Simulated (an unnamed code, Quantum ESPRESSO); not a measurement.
# black arsenene, 1 layer: the energy at a withheld member of a series

How the rows were computed: Quantum ESPRESSO 7.5, PBE, GBRV ultrasoft. Cell and atoms are first relaxed; each strained cell is then held, the other axis too, and the atoms relax in it. A periodic run with 15 Å of vacuum in the starting cell gives the vacuum levels, and bands follow along a path. The series steps strain along the second axis. Energies count from the lowest.

| strain along the second axis | energy (eV) |
| --- | --- |
| -4 % | 0.0638 |
| -3 % | 0.0351 |
| -2 % | 0.0153 |
| -1 % | 0.0038 |
| 0 % | 0.0000 |
| 2 % | 0.0133 |
| 3 % | 0.0293 |
| 4 % | 0.0508 |

To predict: What is the energy at 1 %?

**Fit.** The rows at 0 % and 2 % give a slope of (0.0133 − (0.0000))/(2 − (0)) = 0.00665, so a straight line gives 0.0066 eV. A parabola through these and the row at -1 % gives 0.0032 eV.

**Check.** 0.0033 eV. The line misses by +0.0033 and the parabola by −0.0001 eV. The parabola does better.

Caveats: Semilocal gaps are too small; the 1×1 cell can't ripple over many cells under compression as a free sheet would. No spin-orbit coupling.

Measured cost of this study's runs, whether or not they are used above (PBE, As, 4 atoms), all on 4 MPI ranks of Arm Neoverse V1, shared host:

| program | run | k-mesh | cutoff | runs | wall time |
| --- | --- | --- | --- | --- | --- |
| Quantum ESPRESSO's pw.x | relaxation of atoms | 8×8×1 | 50 Ry | 9 | 36 s to 2.3 min each |
| Quantum ESPRESSO's pw.x | SCF | 8×8×1 | 40 Ry | 9 | 24 to 27 s each |
| Quantum ESPRESSO's pp.x | post-processing | – | – | 9 | 0.9 to 0.98 s each |
| Quantum ESPRESSO's pw.x | bands at fixed density | – | 40 Ry | 9 | 37 to 40 s each |

Each time is that of one step. Some steps read the files of earlier runs, which need not all be listed here.
